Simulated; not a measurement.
Simulated STM of W(210). The cell holds 13 atoms: 13 W. Its edges and angles: a = 3.160 Å, b = 7.066 Å, c = 25.479 Å, α = 90.0°, β = 90.0°, γ = 90.0°. Vacuum lies along c. The calculation used plane-wave DFT, PBE, built-in PAW; Tersoff-Hamann images (and 1 further level or step), with cutoff 420 eV, 20×10×1 k-mesh, Fermi-Dirac occupations, smearing width 0.05 eV, surface W(210), biases (-0.1, -0.5, -1, 0.1, 0.5, 1) V, heights (3, 4.5) Å in one of its runs. The work function is 4.30 eV. The filled states, sample bias -0.1 V, setpoint the mean density at 3 Å are corrugation 1.3 Å, highest 0.9 Å off the nearest upper atom (W), the filled states, sample bias -0.1 V, setpoint the mean density at 4.5 Å are corrugation 1.1 Å, highest 0.9 Å off the nearest upper atom (W) and the filled states, sample bias -0.5 V, setpoint the mean density at 3 Å are corrugation 0.83 Å, highest 1.0 Å off the nearest upper atom (W). The filled states, sample bias -0.5 V, setpoint the mean density at 4.5 Å are corrugation 0.65 Å, highest 1.0 Å off the nearest upper atom (W). The filled states, sample bias -1 V, setpoint the mean density at 3 Å are corrugation 0.77 Å, highest 1.2 Å off the nearest upper atom (W) and the filled states, sample bias -1 V, setpoint the mean density at 4.5 Å are corrugation 0.55 Å, highest 1.2 Å off the nearest upper atom (W). The empty states, sample bias +0.1 V, setpoint the mean density at 3 Å are corrugation 1.2 Å, highest over W, the empty states, sample bias +0.1 V, setpoint the mean density at 4.5 Å are corrugation 0.86 Å, highest over W and the empty states, sample bias +0.5 V, setpoint the mean density at 3 Å are corrugation 1.2 Å, highest over W. The empty states, sample bias +0.5 V, setpoint the mean density at 4.5 Å are corrugation 0.87 Å, highest over W. The empty states, sample bias +1 V, setpoint the mean density at 3 Å are corrugation 1.5 Å, highest over W and the empty states, sample bias +1 V, setpoint the mean density at 4.5 Å are corrugation 1.1 Å, highest over W. It took 4 runs, 24 min in all on 4 threads of Arm Neoverse N1, shared host (the runs of this entry). The bright spots lie over a point to the side of W or, by bias and height, over a site between the upper atoms in the filled states and over W in the empty states, with corrugations from 0.55 to 1.5 Å. Between 3 and 5 Å the density falls as exp(−2κz) with κ from 1.00 to 1.14 Å⁻¹, so the current drops by a factor of 7.4 to 9.8 per ångström. The program's warnings: xc potential rough in thin density. Windows of 0.1 eV or less hold few states of the mesh, so their images are sensitive to sampling. The in-plane cell was held at the value typed in, not relaxed. Spin-orbit coupling is left out, which matters for the bands of elements this heavy.

[Hosts, paths, dates, database ids (printed as entryN), source tags and the programs' standing remarks are cut or masked in the printed files.]
